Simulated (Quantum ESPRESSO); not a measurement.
# Band extrema and thermoelectric coefficients of LaScSe3 (invented, perovskite type), part 3 of 6

Wanted: the gap, valleys, effective masses and constant-relaxation-time transport of LaScSe3 (invented, perovskite type).

Quantum ESPRESSO 7.5; DFT PBE, scalar-relativistic, plane waves, GBRV ultrasoft pseudopotentials.

So far, gap on the ground-state mesh (eV): step 2 (a first look on a coarse mesh) 0.666; step 3 (relaxation) 0.727. The relaxed cell has a = 5.117 Å (conventional setting).

**4. Ground state**

The self-consistent density of the unstrained cell, on which its band runs build.

File scf.in:

```
 &control
    calculation='scf',
    prefix='x',
    outdir='./tmp',
    pseudo_dir='./pseudo',
    tprnfor=.true.,
    tstress=.true.,
 /
 &system
    ibrav=0,
    nat=5,
    ntyp=3,
    ecutwfc=40.0,
    ecutrho=240.0,
    occupations='fixed',
    nbnd=22,
 /
 &electrons
    conv_thr=1.0d-12,
    mixing_beta=0.7,
    electron_maxstep=100,
 /
ATOMIC_SPECIES
 La    138.9055  La.upf
 Sc     44.9559  Sc.upf
 Se     78.9710  Se.upf
CELL_PARAMETERS angstrom
     5.116655053    0.000000000    0.000000000
     0.000000000    5.116655053    0.000000000
     0.000000000    0.000000000    5.116655053
ATOMIC_POSITIONS crystal
 La     0.000000000   0.000000000   0.000000000
 Sc     0.500000000   0.500000000   0.500000000
 Se     0.500000000   0.500000000   0.000000000
 Se     0.500000000   0.000000000   0.500000000
 Se     0.000000000   0.500000000   0.500000000
K_POINTS automatic
 6 6 6 0 0 0
```

Started as:

```
$ OMP_NUM_THREADS=1 mpirun -n 4 pw.x -nk 4 -in scf.in > scf.out
```

What it wrote:

```text
[banner, memory and clock lines left out]
Program PWSCF v.7.5

     Message from routine setup:
     using ibrav=0 with symmetry is DISCOURAGED, use correct ibrav instead

     G-vector sticks info

     bravais-lattice index     =            0
     lattice parameter (alat)  =       9.6691  a.u.
     unit-cell volume          =     903.9721 (a.u.)^3
     number of atoms/cell      =            5
     number of atomic types    =            3
     number of electrons       =        40.00
     number of Kohn-Sham states=           22
     kinetic-energy cutoff     =      40.0000  Ry
     charge density cutoff     =     240.0000  Ry
     scf convergence threshold =      1.0E-12
     mixing beta               =       0.7000
     number of iterations used =            8  plain     mixing
     Exchange-correlation= SLA  PW   PBE  PBE
                           (   1   4   3   4   0   0   0)

     celldm(1)=   9.669077  celldm(2)=   0.000000  celldm(3)=   0.000000
     celldm(4)=   0.000000  celldm(5)=   0.000000  celldm(6)=   0.000000

     crystal axes: (cart. coord. in units of alat)
               a(1) = (   1.000000   0.000000   0.000000 )
               a(2) = (   0.000000   1.000000   0.000000 )
               a(3) = (   0.000000   0.000000   1.000000 )

     reciprocal axes: (cart. coord. in units 2 pi/alat)
               b(1) = (  1.000000  0.000000  0.000000 )
               b(2) = (  0.000000  1.000000  0.000000 )
               b(3) = (  0.000000  0.000000  1.000000 )

     PseudoPot. # 1 for La read from file:
     ./pseudo/La.upf
     Pseudo is Ultrasoft + core correction, Zval = 11.0
     Using radial grid of  995 points,  8 beta functions with:
                l(1) =   0
                l(2) =   0
                l(3) =   1
                l(4) =   1
                l(5) =   2
                l(6) =   2
                l(7) =   3
                l(8) =   3
     Q(r) pseudized with  8 coefficients,  rinner =    1.700   1.700   1.700
                                                       1.700   1.700   1.700
                                                       1.700

     PseudoPot. # 2 for Sc read from file:
     ./pseudo/Sc.upf
     Pseudo is Ultrasoft + core correction, Zval = 11.0
     Using radial grid of  849 points,  6 beta functions with:
                l(1) =   0
                l(2) =   0
                l(3) =   1
                l(4) =   1
                l(5) =   2
                l(6) =   2
     Q(r) pseudized with  6 coefficients,  rinner =    1.200   1.200   1.200
                                                       1.200   1.200

     PseudoPot. # 3 for Se read from file:
     ./pseudo/Se.upf
     Pseudo is Ultrasoft + core correction, Zval =  6.0
     Using radial grid of  877 points,  6 beta functions with:
                l(1) =   0
                l(2) =   0
                l(3) =   1
                l(4) =   1
                l(5) =   2
                l(6) =   2
     Q(r) pseudized with  8 coefficients,  rinner =    1.300   1.300   1.300
                                                       1.300   1.300

     atomic species   valence    mass     pseudopotential
     La               11.00   138.90550     La( 1.00)
     Sc               11.00    44.95590     Sc( 1.00)
     Se                6.00    78.97100     Se( 1.00)

     48 Sym. Ops., with inversion, found

   Cartesian axes

     site n.     atom                  positions (alat units)
         1        La     tau(   1) = (   0.0000000   0.0000000   0.0000000  )
         2        Sc     tau(   2) = (   0.5000000   0.5000000   0.5000000  )
         3        Se     tau(   3) = (   0.5000000   0.5000000   0.0000000  )
         4        Se     tau(   4) = (   0.5000000   0.0000000   0.5000000  )
         5        Se     tau(   5) = (   0.0000000   0.5000000   0.5000000  )

     number of k points=    20
                       cart. coord. in units 2pi/alat
        k(    1) = (   0.0000000   0.0000000   0.0000000), wk =   0.0092593
        k(    2) = (   0.0000000   0.0000000   0.1666667), wk =   0.0555556
        k(    3) = (   0.0000000   0.0000000   0.3333333), wk =   0.0555556
        k(    4) = (   0.0000000   0.0000000  -0.5000000), wk =   0.0277778
        k(    5) = (   0.0000000   0.1666667   0.1666667), wk =   0.1111111
        k(    6) = (   0.0000000   0.1666667   0.3333333), wk =   0.2222222
        k(    7) = (   0.0000000   0.1666667  -0.5000000), wk =   0.1111111
        k(    8) = (   0.0000000   0.3333333   0.3333333), wk =   0.1111111
        k(    9) = (   0.0000000   0.3333333  -0.5000000), wk =   0.1111111
        k(   10) = (   0.0000000  -0.5000000  -0.5000000), wk =   0.0277778
        k(   11) = (   0.1666667   0.1666667   0.1666667), wk =   0.0740741
        k(   12) = (   0.1666667   0.1666667   0.3333333), wk =   0.2222222
        k(   13) = (   0.1666667   0.1666667  -0.5000000), wk =   0.1111111
        k(   14) = (   0.1666667   0.3333333   0.3333333), wk =   0.2222222
        k(   15) = (   0.1666667   0.3333333  -0.5000000), wk =   0.2222222
        k(   16) = (   0.1666667  -0.5000000  -0.5000000), wk =   0.0555556
        k(   17) = (   0.3333333   0.3333333   0.3333333), wk =   0.0740741
        k(   18) = (   0.3333333   0.3333333  -0.5000000), wk =   0.1111111
        k(   19) = (   0.3333333  -0.5000000  -0.5000000), wk =   0.0555556
        k(   20) = (  -0.5000000  -0.5000000  -0.5000000), wk =   0.0092593

     Dense  grid:    56667 G-vectors     FFT dimensions: (  48,  48,  48)

     Smooth grid:    31031 G-vectors     FFT dimensions: (  40,  40,  40)

     Initial potential from superposition of free atoms

     starting charge      39.9653, renormalised to      40.0000

     negative rho (up, down):  7.130E-02 0.000E+00
     Starting wfcs are   45 randomized atomic wfcs

     per-process dynamical memory:    59.6 Mb

     Self-consistent Calculation

     iteration #  1     ecut=    40.00 Ry     beta= 0.70
     Davidson diagonalization with overlap
     ethr =  1.00E-02,  avg # of iterations =  1.4

     Threshold (ethr) on eigenvalues was too large:
     Diagonalizing with lowered threshold

     Davidson diagonalization with overlap
     ethr =  7.28E-04,  avg # of iterations =  1.9

     negative rho (up, down):  6.698E-02 0.000E+00

     total energy              =    -328.13659428 Ry
     estimated scf accuracy    <       0.27560495 Ry

     iteration #  2     ecut=    40.00 Ry     beta= 0.70
     Davidson diagonalization with overlap
     ethr =  6.89E-04,  avg # of iterations = 11.2

     negative rho (up, down):  2.083E-02 0.000E+00

     total energy              =    -326.70846273 Ry
[...]
estimated scf accuracy    <          4.7E-09 Ry

     iteration # 33     ecut=    40.00 Ry     beta= 0.70
     Davidson diagonalization with overlap
     ethr =  4.90E-12,  avg # of iterations =  4.8

[...]
total energy              =    -328.25840087 Ry
     estimated scf accuracy    <          1.9E-10 Ry

     iteration # 34     ecut=    40.00 Ry     beta= 0.70
     Davidson diagonalization with overlap
     ethr =  4.79E-13,  avg # of iterations =  6.3

     negative rho (up, down):  4.524E-02 0.000E+00

     total energy              =    -328.25840087 Ry
     estimated scf accuracy    <          2.7E-10 Ry

     iteration # 35     ecut=    40.00 Ry     beta= 0.70
     Davidson diagonalization with overlap
     ethr =  4.79E-13,  avg # of iterations =  1.4

     negative rho (up, down):  4.524E-02 0.000E+00

     total energy              =    -328.25840087 Ry
     estimated scf accuracy    <          1.8E-10 Ry

     iteration # 36     ecut=    40.00 Ry     beta= 0.70
     Davidson diagonalization with overlap
     ethr =  4.55E-13,  avg # of iterations =  4.9

     negative rho (up, down):  4.524E-02 0.000E+00

     total energy              =    -328.25840087 Ry
     estimated scf accuracy    <          1.3E-11 Ry

     iteration # 37     ecut=    40.00 Ry     beta= 0.70
     Davidson diagonalization with overlap
     ethr =  1.00E-13,  avg # of iterations =  4.3

     negative rho (up, down):  4.524E-02 0.000E+00

     total energy              =    -328.25840087 Ry
     estimated scf accuracy    <          1.5E-11 Ry

     iteration # 38     ecut=    40.00 Ry     beta= 0.70
     Davidson diagonalization with overlap
     ethr =  1.00E-13,  avg # of iterations =  1.0

     negative rho (up, down):  4.524E-02 0.000E+00

     total energy              =    -328.25840087 Ry
     estimated scf accuracy    <          1.0E-11 Ry

     iteration # 39     ecut=    40.00 Ry     beta= 0.70
     Davidson diagonalization with overlap
     ethr =  1.00E-13,  avg # of iterations =  3.9

     negative rho (up, down):  4.524E-02 0.000E+00

     End of self-consistent calculation

          k = 0.0000 0.0000 0.0000 (  3887 PWs)   bands (ev):

   -41.1269 -26.0525 -19.8166 -19.8166 -19.8166  -9.5371  -9.5371  -9.5371
    -5.0759  -3.8127  -3.8127   4.5387   4.5387   4.5387   6.6929   6.6929
     6.6929   7.8936   7.8936   7.8936   8.7497   8.7498

          k = 0.0000 0.0000 0.1667 (  3855 PWs)   bands (ev):

   -41.1270 -26.0522 -19.8185 -19.8165 -19.8165  -9.5519  -9.5359  -9.5359
    -4.9791  -3.8412  -3.8046   4.4585   4.5720   4.5720   6.3450   6.3770
     6.3770   7.0911   7.6837   7.6837   8.8008   8.9539

          k = 0.0000 0.0000 0.3333 (  3864 PWs)   bands (ev):

   -41.1270 -26.0517 -19.8222 -19.8163 -19.8163  -9.5810  -9.5337  -9.5337
    -4.7445  -3.9407  -3.7884   4.4375   4.6584   4.6584   5.8639   5.8840
     5.8910   5.8910   7.4311   7.4311   8.8810   9.0220

          k = 0.0000 0.0000-0.5000 (  3868 PWs)   bands (ev):

   -41.1270 -26.0515 -19.8241 -19.8162 -19.8162  -9.5953  -9.5325  -9.5325
    -4.5817  -4.0367  -3.7803   4.6166   4.7194   4.7194   5.2097   5.6737
     5.6737   5.6751   7.3306   7.3306   8.9064   9.0312

          k = 0.0000 0.1667 0.1667 (  3868 PWs)   bands (ev):

   -41.1270 -26.0520 -19.8184 -19.8184 -19.8164  -9.5525  -9.5473  -9.5348
    -4.8876  -3.8437  -3.8203   4.2317   4.6139   4.7745   5.6967   6.1554
     6.6576   6.7459   7.3939   7.4264   8.9728   9.0318

          k = 0.0000 0.1667 0.3333 (  3866 PWs)   bands (ev):

   -41.1270 -26.0515 -19.8221 -19.8182 -19.8162  -9.5776  -9.5457  -9.5325
    -4.6670  -3.9244  -3.8140   4.1350   4.7226   4.9282   5.0239   5.7583
     5.9281   6.6706   7.0496   7.0891   9.0303   9.0410

          k = 0.0000 0.1667-0.5000 (  3874 PWs)   bands (ev):

   -41.1270 -26.0513 -19.8240 -19.8181 -19.8161  -9.5909  -9.5439  -9.5314
    -4.5152  -4.0099  -3.8075   4.3104   4.5293   4.8021   4.9977   5.5595
     5.5951   6.6789   6.8874   6.9182   9.0352   9.0445

          k = 0.0000 0.3333 0.3333 (  3846 PWs)   bands (ev):

   -41.1270 -26.0511 -19.8219 -19.8219 -19.8160  -9.5726  -9.5675  -9.5302
    -4.4845  -3.9014  -3.8807   3.8747   4.3496   4.8944   5.1724   5.5081
     5.9495   6.3481   6.4979   7.4358   9.0417   9.0595

          k = 0.0000 0.3333-0.5000 (  3874 PWs)   bands (ev):

[...]
5.8523   6.2514   6.2570   7.5682   9.0421   9.0623

          k = 0.0000-0.5000-0.5000 (  3900 PWs)   bands (ev):

[...]
5.8571   5.9994   5.9994   7.9018   9.0464   9.0464

          k = 0.1667 0.1667 0.1667 (  3845 PWs)   bands (ev):

[...]
6.1684   6.9729   7.3458   7.3458   8.9857   8.9857

          k = 0.1667 0.1667 0.3333 (  3853 PWs)   bands (ev):

[...]
5.9573   6.8979   6.9137   7.1693   9.0230   9.0634

          k = 0.1667 0.1667-0.5000 (  3850 PWs)   bands (ev):

[...]
6.2064   6.4863   6.7934   7.0938   9.0316   9.0708

          k = 0.1667 0.3333 0.3333 (  3864 PWs)   bands (ev):

[...]
5.5124   6.8339   6.8664   7.4586   9.0434   9.0464

          k = 0.1667 0.3333-0.5000 (  3868 PWs)   bands (ev):

[...]
5.6890   6.6063   6.8332   7.5918   9.0444   9.0561

          k = 0.1667-0.5000-0.5000 (  3876 PWs)   bands (ev):

[...]
5.6688   6.6502   6.6502   7.9322   9.0498   9.0499

          k = 0.3333 0.3333 0.3333 (  3884 PWs)   bands (ev):

   -41.1271 -26.0504 -19.8217 -19.8217 -19.8217  -9.5648  -9.5589  -9.5589
    -4.2509  -3.9181  -3.9181   3.5273   4.3625   4.5083   4.5083   5.4049
     5.4049   7.2649   7.2649   7.6292   9.0489   9.0489

          k = 0.3333 0.3333-0.5000 (  3862 PWs)   bands (ev):

   -41.1271 -26.0501 -19.8235 -19.8216 -19.8216  -9.5710  -9.5596  -9.5561
    -4.1433  -3.9568  -3.9236   3.4256   4.1237   4.3582   4.5354   5.4190
     5.4444   7.3362   7.3963   7.7372   9.0529   9.0571

          k = 0.3333-0.5000-0.5000 (  3868 PWs)   bands (ev):

   -41.1271 -26.0499 -19.8235 -19.8235 -19.8215  -9.5673  -9.5673  -9.5550
    -4.0469  -3.9573  -3.9573   3.2348   4.0584   4.3672   4.3672   5.3996
     5.4598   7.5554   7.5554   7.9925   9.0595   9.0596

          k =-0.5000-0.5000-0.5000 (  3840 PWs)   bands (ev):

   -41.1271 -26.0497 -19.8233 -19.8233 -19.8233  -9.5639  -9.5639  -9.5639
    -3.9670  -3.9670  -3.9670   3.0142   4.2132   4.2132   4.2132   5.4056
     5.4056   8.0224   8.0224   8.0224   9.0659   9.0659

     highest occupied, lowest unoccupied level (ev):     8.0224    8.7497

!    total energy              =    -328.25840087 Ry
     estimated scf accuracy    <          4.0E-13 Ry

     The total energy is the sum of the following terms:
     one-electron contribution =     -56.07083508 Ry
     hartree contribution      =      43.28196185 Ry
     xc contribution           =    -151.89496537 Ry
     ewald contribution        =    -163.57456227 Ry

     convergence has been achieved in  39 iterations

     negative rho (up, down):  4.524E-02 0.000E+00

     Forces acting on atoms (cartesian axes, Ry/au):

     atom    1 type  1   force =     0.00000000    0.00000000    0.00000000
     atom    2 type  2   force =     0.00000000    0.00000000    0.00000000
     atom    3 type  3   force =     0.00000000    0.00000000    0.00000000
     atom    4 type  3   force =     0.00000000    0.00000000    0.00000000
     atom    5 type  3   force =     0.00000000    0.00000000    0.00000000

     Total force =     0.000000     Total SCF correction =     0.000000

     Computing stress (Cartesian axis) and pressure

     negative rho (up, down):  4.524E-02 0.000E+00
          total   stress  (Ry/bohr**3)                   (kbar)     P=       -0.38
  -0.00000260   0.00000000   0.00000000           -0.38        0.00        0.00
   0.00000000  -0.00000260   0.00000000            0.00       -0.38        0.00
   0.00000000   0.00000000  -0.00000260            0.00        0.00       -0.38

     XML data file, charge density, pseudopotentials, collected wavefunctions
```

Elapsed: 49 s, on 4 MPI ranks of Intel Xeon Platinum 8488C (Sapphire Rapids), shared host; peak memory 0.23 GiB; 3.3 min of CPU time.

At this level the gap is 0.73 eV on the k-mesh of the self-consistent run, which can miss the band edges.

[end of part 3 of 6]

[Launcher and loader lines and one remark on files are left out of these logs.]

[Logs are printed without paths, hosts, clocks, repeated set-up lines and the standing remarks that a program may print on its own settings, such as how far it seeks lower states.]

[Hosts, paths, dates, database ids (printed as entryN), source tags and the programs' standing remarks are cut or masked in the printed files.]
